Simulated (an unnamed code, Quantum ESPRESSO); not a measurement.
# InP(110), 5 layers: simulated STM images, part 4 of 5

Aim: filled- and empty-state images of InP(110), 5 layers in the Tersoff-Hamann picture.

Quantum ESPRESSO 7.5; plane-wave DFT, PBE, GBRV ultrasoft pseudopotentials; geometry and cross-check by the unnamed code with PAW datasets.

So far. Step 2 (Geometry from the unnamed code): The relaxation lowers the energy by 119 meV an atom. Held were the atoms numbered 5 and 6; the forces quoted are those on the free ones. Step 4 (Electrostatic potential): The vacuum is flat to 0.1 meV/Å, so its level is well defined. Inside the slab the curve depends on the local part of the pseudopotentials; only the vacuum level has a meaning of its own.

## Step 9: The same in the unnamed code

A second code with its own PAW datasets, on the same atoms.

Level of this step: plane-wave DFT, PBE, unnamed-code PAW (unnamed code).

File input.yaml:

```yaml
crystal:
  lattice:
    - [5.96, 0.0, 0.0]
    - [0.0, 4.2143564159, 0.0]
    - [0.0, 0.0, 24.4287128317]
  atoms:
    - { symbol: In, position: [0.0654430635, 0.0, 0.3454474756] }
    - { symbol: P, position: [0.2759744224, 0.5, 0.3185941076] }
    - { symbol: In, position: [0.4929978266, 0.5, 0.4108048223] }
    - { symbol: P, position: [0.7439197805, 0.0, 0.4141887892] }
    - { symbol: In, position: [0.0, 0.0, 0.5] }
    - { symbol: P, position: [0.25, 0.5, 0.5] }
    - { symbol: In, position: [0.4929978266, 0.5, 0.5891951777] }
    - { symbol: P, position: [0.7439197805, 0.0, 0.5858112108] }
    - { symbol: In, position: [0.0654430635, 0.0, 0.6545525244] }
    - { symbol: P, position: [0.2759744224, 0.5, 0.6814058924] }
kpoints:
  mp_grid: { grid: [8, 12, 1] }
hamiltonian:
  xc: pbe
scf:
  occupations: { method: fermi_dirac, width: 0.05 }
  convergence: { dr2_threshold: 1.0e-08 }
output:
  band_densities:
    - { e_range: [-2.0, 0.0] }
    - { e_range: [0.0, 2.0] }
    - { e_range: [-1.0, 0.0] }
  write_potential: true
  write_density: true
  volumetric_format: npy
```

Launch:

```
> dft run input.yaml --threads 8 --pin off --max-ram 16384MiB --backend cpu --events-out ev --progress --plain --runs-dir out
```

Numbers of over 12 decimals in the logs are rounded to 6 here.

Log:

```text
[...]
Crystal: 10 atoms, lattice volume = 613.590 Å³
Basis set: ecut = 420 eV, 11905 PW (Γ)
Bands: 55, of which v1, the nominal top of the filled ones, is band 45 counted from 1 (44 counted from 0)
Symmetry: 4 space group operations
[...]
k-points: 35 of 96 (time reversal used)
[...]
SCF iter   1: F=—  HF=-31768.193098 eV  |F-HF|=—  |Δ(HF+E_count)|=         —  Δρ=1.74e-3  dr2=6.65e-2  ethr=1.77e-3  ⟨swp⟩=11.5  Hψ=10409  notcnv=0  defer=5
[...]
SCF iter   9: F=-31768.188749 eV  HF=-31768.188749 eV  |F-HF|=2.79e-9  |Δ(HF+E_count)|=   3.46e-8  Δρ=5.21e-7  dr2=2.02e-9  ethr=1.11e-11  ⟨swp⟩=12.9  Hψ=6688  notcnv=0
SCF 1 converged in 9 iterations: F = -31768.188749 eV  dr2 = 2.02e-9
[...]
NSCF: frozen V_eff on 4 k-points
[...]
SCF converged after 9 iterations
Free energy (F): -31768.188749 eV
[...]
Internal energy: -31768.188748 eV  (E = F + TS)
E sigma→0 (E₀):  -31768.188749 eV
Entropy (-TS):   -0.000001 eV (-0.000 meV/atom)
Fermi energy:    0.306817 eV
[...]
--- Band table (eV; the first three rows and the last of 35) ---
  k-point 0: bands = [... 41 lower, -0.5927, -0.5503, -0.4774, -0.2344, 0.8373, 1.7173, 1.7239, 2.1331, ... 6 higher]
  k-point 1: bands = [... 41 lower, -0.8023, -0.7192, -0.5443, -0.4543, 1.1748, 1.9085, 1.9709, 2.3502, ... 6 higher]
  k-point 2: bands = [... 41 lower, -1.2584, -1.0994, -0.6661, -0.5550, 1.6181, 2.0350, 2.2910, 2.5305, ... 6 higher]
  k-point 34: bands = [... 41 lower, -1.6691, -1.3226, -0.8387, -0.7207, 1.0736, 2.0451, 2.1052, 2.8449, ... 6 higher]
--- Band densities, each state counted as filled ---
  window                                       electrons  max residual (eV)  cut levels
  e_range: [-2, 0]                             10.479167             1.2e-5           0
  e_range: [0, 2]                               6.479167             3.5e-4           0
  e_range: [-1, 0]                              1.750000             9.7e-6           0
```

Elapsed: 29 s, on 8 threads of Arm Neoverse V1, shared host; peak memory 2.4 GiB; 3.6 min of CPU time.

This step gave:

| Property | Result |
| --- | --- |
| free energy | -31768.1887 eV |
| Fermi energy | 0.3068 eV |
| gap by band count | 1.072 eV |
| corrugation, -2 to 0 eV, current set at 3.5 Å | 1.165 Å |
| decay constant κ of the states from -2 to 0 eV (the density falls as exp(−2κz)) | 1.334 Å⁻¹ |
| apparent barrier height (κ/0.512)², -2 to 0 eV | 6.777 eV |
| corrugation, 0 to 2 eV, current set at 2.5 Å | 0.9407 Å |
| corrugation, 0 to 2 eV, current set at 3.5 Å | 0.5578 Å |
| decay constant κ of the states from 0 to 2 eV (the density falls as exp(−2κz)) | 0.9876 Å⁻¹ |
| apparent barrier height (κ/0.512)², 0 to 2 eV | 3.716 eV |
| corrugation, -1 to 0 eV, current set at 3.5 Å | 1.155 Å |
| decay constant κ of the states from -1 to 0 eV (the density falls as exp(−2κz)) | 1.251 Å⁻¹ |
| apparent barrier height (κ/0.512)², -1 to 0 eV | 5.959 eV |

Tip height over the top atom over a1 and a2. Window -2 to 0 eV about the Fermi level; constant current, set by the mean density at 3.5 Å.

Values in Å, 12 rows by 16 columns, each cell a mean:
```
3.23 3.34 3.42 3.48 3.51 3.50 3.46 3.38 3.26 3.12 2.93 2.78 2.74 2.81 2.96 3.10
3.30 3.41 3.50 3.56 3.59 3.59 3.55 3.48 3.36 3.21 3.02 2.86 2.79 2.85 3.00 3.15
3.38 3.50 3.60 3.67 3.70 3.70 3.66 3.59 3.47 3.33 3.14 2.96 2.86 2.91 3.06 3.22
3.45 3.58 3.68 3.75 3.78 3.78 3.75 3.68 3.56 3.42 3.23 3.04 2.92 2.96 3.12 3.29
3.50 3.63 3.74 3.81 3.84 3.84 3.81 3.74 3.63 3.48 3.29 3.10 2.97 3.01 3.16 3.33
3.53 3.66 3.76 3.83 3.87 3.87 3.83 3.76 3.65 3.51 3.32 3.13 2.99 3.02 3.18 3.35
3.52 3.65 3.76 3.82 3.86 3.86 3.83 3.76 3.64 3.50 3.31 3.12 2.99 3.02 3.18 3.35
3.49 3.62 3.72 3.79 3.82 3.82 3.79 3.72 3.61 3.46 3.27 3.08 2.96 2.99 3.15 3.32
3.42 3.55 3.65 3.72 3.75 3.75 3.71 3.64 3.53 3.38 3.19 3.01 2.90 2.94 3.10 3.26
3.35 3.47 3.56 3.63 3.66 3.66 3.62 3.55 3.43 3.28 3.09 2.92 2.83 2.89 3.04 3.20
3.27 3.37 3.47 3.52 3.55 3.55 3.51 3.43 3.31 3.17 2.98 2.82 2.76 2.83 2.98 3.13
3.22 3.32 3.41 3.46 3.49 3.48 3.44 3.36 3.24 3.10 2.91 2.77 2.73 2.81 2.95 3.09
```
Columns: a1 from 0 to 0.975; rows upwards: a2 from 0 to 0.967.

Tip height over the top atom over a1 and a2. Window 0 to 2 eV about the Fermi level; constant current, set by the mean density at 2.5 Å.

Ten even steps from '0' (1.92 Å) to '9' (2.86 Å), each cell a mean:
```
999988766543221100123456788999
999988766543321100123456788999
999888766544322111123456778899
998887766554332111112345678889
888887766655433211112345667888
888777776665443211111234566777
777777777665543221111223456677
667777777766544321000123445566
666677777766554321000012334555
566677777776654321000011233445
556667777776654321000001233445
566677777776654321000001233445
666677777776554321000012334455
666777777766554321000122345566
777777777666543221001223455667
777777776665543211111234566777
888877776655433211112345667788
998887766554432111112345677888
999888766544322111122456778899
999988766543321101123456788999
999988766543221100123456788999
999988766543221000123456788999
```
Columns: a1 from 0 to 0.975; rows upwards: a2 from 0 to 0.967.

## Step 10: SCF with pw.x, with mixing_mode = plain, mixing_beta = 0.2 and electron_maxstep = 60

A sensitivity test on the input.

Level of this step: plane-wave DFT, PBE, GBRV ultrasoft pseudopotentials (Quantum ESPRESSO 7.5).

File scf.w0.in:

```
&control
  prefix = 'scf.w0'
  outdir = './out'
  pseudo_dir = './pseudo'
  calculation = 'scf'
  tprnfor = .true.
/
&system
  ibrav = 0
  nat = 10
  ntyp = 2
  ecutwfc = 40
  ecutrho = 200
  occupations = 'smearing'
  smearing = 'gaussian'
  degauss = 0.01
/
&electrons
  conv_thr = 1e-07
  mixing_beta = 0.2
  electron_maxstep = 60
  mixing_mode = 'plain'
/
ATOMIC_SPECIES
  In  114.8180  in_pbe_v1.4.uspp.F.UPF
  P   30.9738  p_pbe_v1.5.uspp.F.UPF
CELL_PARAMETERS angstrom
  5.96000000000000 0.00000000000000 0.00000000000000
  0.00000000000000 4.21435641590000 0.00000000000000
  0.00000000000000 0.00000000000000 24.42871283170000
ATOMIC_POSITIONS crystal
  In  0.065443063458 -0.000000000000 0.345447475618
  P   0.275974422357 0.500000000000 0.318594107618
  In  0.492997826608 0.500000000000 0.410804822268
  P   0.743919780476 -0.000000000000 0.414188789225
  In  0.000000000000 0.000000000000 0.500000000000
  P   0.250000000000 0.500000000000 0.500000000000
  In  0.492997826608 0.500000000000 0.589195177732
  P   0.743919780476 -0.000000000000 0.585811210775
  In  0.065443063458 -0.000000000000 0.654552524382
  P   0.275974422357 0.500000000000 0.681405892382
K_POINTS automatic
  4 6 1 0 0 0
```

Launch:

```
> OMP_NUM_THREADS=1 mpirun -n 8 pw.x -nk 2 -in scf.w0.in > scf.w0.out
```

Log:

```text
[banner, memory and clock lines left out]
Program PWSCF v.7.5 starts
[citation notice left out]

[...]
Message from routine setup:
[...]
bravais-lattice index     =            0
     lattice parameter (alat)  =      11.2628  a.u.
     unit-cell volume          =    4140.7090 (a.u.)^3
     number of atoms/cell      =           10
     number of atomic types    =            2
     number of electrons       =        90.00
     number of Kohn-Sham states=           54
     kinetic-energy cutoff     =      40.0000  Ry
     charge density cutoff     =     200.0000  Ry
     scf convergence threshold =      1.0E-07
     mixing beta               =       0.2000
     number of iterations used =            8  plain     mixing
     Exchange-correlation=  SLA  PW   PBX  PBC
                           (   1   4   3   4   0   0   0)

[...]
PseudoPot. # 1 for In read from file:
     ./pseudo/in_pbe_v1.4.uspp.F.UPF
     Pseudo is Ultrasoft + core correction, Zval = 13.0
     Generated by new atomic code, or converted to UPF format
     Using radial grid of  889 points,  6 beta functions with:
                l(1) =   0
                l(2) =   0
                l(3) =   1
                l(4) =   1
                l(5) =   2
                l(6) =   2
     Q(r) pseudized with  6 coefficients,  rinner =    1.400   1.400   1.400
                                                       1.400   1.400

     PseudoPot. # 2 for P  read from file:
     ./pseudo/p_pbe_v1.5.uspp.F.UPF
     Pseudo is Ultrasoft + core correction, Zval =  5.0
     Generated by new atomic code, or converted to UPF format
     Using radial grid of  903 points,  6 beta functions with:
                l(1) =   0
                l(2) =   0
                l(3) =   1
                l(4) =   1
                l(5) =   2
                l(6) =   2
     Q(r) pseudized with  8 coefficients,  rinner =    1.300   1.300   1.300
                                                       1.300   1.300

     atomic species   valence    mass     pseudopotential
     In               13.00   114.81800     In( 1.00)
     P                 5.00    30.97380     P ( 1.00)

      4 Sym. Ops. (no inversion) found

[...]
number of k points=    12  Gaussian smearing, width (Ry)=  0.0100
[...]
Dense  grid:   197543 G-vectors     FFT dimensions: (  54,  36, 216)

     Smooth grid:   141393 G-vectors     FFT dimensions: (  45,  36, 192)

     Initial potential from superposition of free atoms

     starting charge      82.4992, renormalised to      90.0000

     negative rho (up, down):  6.833E-04 0.000E+00
     Starting wfcs are   65 randomized atomic wfcs

     Self-consistent Calculation

     iteration #  1     ecut=    40.00 Ry     beta= 0.20
     Davidson diagonalization with overlap
     ethr =  1.00E-02,  avg # of iterations =  3.5

     negative rho (up, down):  5.293E-04 0.000E+00

     total energy              =    -745.18963772 Ry
     estimated scf accuracy    <      12.30655701 Ry

     iteration #  2     ecut=    40.00 Ry     beta= 0.20
[...]
negative rho (up, down):  5.646E-04 0.000E+00

[...]
total energy              =    -744.49371261 Ry
     estimated scf accuracy    <       2.75002130 Ry

     iteration #  3     ecut=    40.00 Ry     beta= 0.20
[...]
negative rho (up, down):  4.842E-04 0.000E+00

[...]
total energy              =    -745.01341474 Ry
     estimated scf accuracy    <       0.15859303 Ry

     iteration #  4     ecut=    40.00 Ry     beta= 0.20
[...]
negative rho (up, down):  1.009E-03 0.000E+00

[...]
total energy              =    -744.99741392 Ry
     estimated scf accuracy    <       0.07698313 Ry

     iteration #  5     ecut=    40.00 Ry     beta= 0.20
[...]
negative rho (up, down):  7.303E-04 0.000E+00

[...]
total energy              =    -745.00647975 Ry
     estimated scf accuracy    <       0.01045622 Ry

     iteration #  6     ecut=    40.00 Ry     beta= 0.20
[...]
negative rho (up, down):  9.488E-04 0.000E+00

[...]
total energy              =    -745.00634781 Ry
     estimated scf accuracy    <       0.00460100 Ry

[...]
iteration # 10     ecut=    40.00 Ry     beta= 0.20
[...]
negative rho (up, down):  5.342E-04 0.000E+00

[...]
total energy              =    -745.00664151 Ry
     estimated scf accuracy    <       0.00000555 Ry

     iteration # 11     ecut=    40.00 Ry     beta= 0.20
[...]
negative rho (up, down):  4.865E-04 0.000E+00

[...]
total energy              =    -745.00664430 Ry
     estimated scf accuracy    <       0.00000119 Ry

     iteration # 12     ecut=    40.00 Ry     beta= 0.20
[...]
negative rho (up, down):  4.542E-04 0.000E+00

[...]
total energy              =    -745.00664583 Ry
     estimated scf accuracy    <       0.00000031 Ry

     iteration # 13     ecut=    40.00 Ry     beta= 0.20
[...]
negative rho (up, down):  3.941E-04 0.000E+00

[...]
End of self-consistent calculation

          k = 0.0000 0.0000 0.0000 ( 17623 PWs)   bands (ev):

   -14.5110 -14.5071 -14.4511 -14.4202 -14.3621 -14.3593 -14.3530 -14.3521
   -14.3266 -14.2936 -14.2936 -14.2920 -14.2552 -14.2475 -14.2288 -14.1900
   -14.1854 -14.1756 -14.1709 -14.1699 -14.1601 -14.1124 -14.1020 -14.0977
   -14.0909 -11.1483 -10.5354  -9.7060  -9.2489  -9.1553  -5.5918  -5.0419
    -4.1925  -3.5548  -2.6859  -2.6158  -2.1868  -2.1022  -1.7361  -1.6735
    -1.0329  -0.5906  -0.5486  -0.4720  -0.2275   0.8276   1.7182   1.7227
     2.1294   2.2183   2.6554   3.1957   3.7095   3.9757

          k = 0.0000 0.2357 0.0000 ( 17648 PWs)   bands (ev):

   -14.5087 -14.5031 -14.4447 -14.4203 -14.3721 -14.3660 -14.3580 -14.3568
   -14.3310 -14.3095 -14.2983 -14.2754 -14.2521 -14.2380 -14.2171 -14.1880
   -14.1879 -14.1784 -14.1767 -14.1619 -14.1526 -14.1091 -14.1015 -14.0989
   -14.0956 -10.9595 -10.3640  -9.5567  -9.1463  -9.1119  -5.5659  -5.1030
    -4.3364  -3.6174  -2.8400  -2.6867  -2.6847  -2.3485  -2.2717  -1.7144
    -1.6956  -1.2573  -1.0982  -0.6645  -0.5544   1.6107   2.0322   2.2844
     2.5298   2.7947   3.2131   3.2275   3.4193   3.6061

[...]
the Fermi energy is     0.3004 ev

!    total energy              =    -745.00664847 Ry
     estimated scf accuracy    <       0.00000003 Ry
     smearing contrib. (-TS)   =      -0.00000000 Ry
     internal energy E=F+TS    =    -745.00664847 Ry

     The total energy is F=E-TS. E is the sum of the following terms:
     one-electron contribution =   -3338.32770000 Ry
     hartree contribution      =    1707.07112232 Ry
     xc contribution           =    -218.27428033 Ry
     ewald contribution        =    1104.52420953 Ry

     convergence has been achieved in  13 iterations

     negative rho (up, down):  3.941E-04 0.000E+00

     Forces acting on atoms (cartesian axes, Ry/au):

     atom    1 type  1   force =     0.00016367    0.00000000    0.00012458
     atom    2 type  2   force =    -0.00018941    0.00000000    0.00044042
     atom    3 type  1   force =    -0.00012688    0.00000000   -0.00009208
     atom    4 type  2   force =     0.00017418    0.00000000    0.00001229
     atom    5 type  1   force =    -0.00508233    0.00000000    0.00000000
     atom    6 type  2   force =     0.00503921    0.00000000    0.00000000
     atom    7 type  1   force =    -0.00012688    0.00000000    0.00009208
     atom    8 type  2   force =     0.00017418    0.00000000   -0.00001229
     atom    9 type  1   force =     0.00016367    0.00000000   -0.00012458
     atom   10 type  2   force =    -0.00018941    0.00000000   -0.00044042

     Total force =     0.007203     Total SCF correction =     0.000712

[...]
```

Beside the run it was changed from:

| quantity | this run | unchanged run | difference |
| --- | --- | --- | --- |
| free energy (eV) | -10136.33 | -10136.33 | -6.8e-7 |
| SCF iterations | 13 | 16 |  |

The free energy moves by -6.8e-05 meV an atom.

(Continued in part 5 of 5.)

[Logs are printed without paths, hosts, clocks, repeated set-up lines and the standing remarks that a program may print on its own settings, such as how far it seeks lower states.]

[Hosts, paths, dates, database ids (printed as entryN), source tags and the programs' standing remarks are cut or masked in the printed files.]

[Maps of the electrostatic potential energy from the unnamed code leave out the sawtooth potential of an applied field or a dipole correction, so their vacuum need not be flat; planar profiles and work functions include it.]
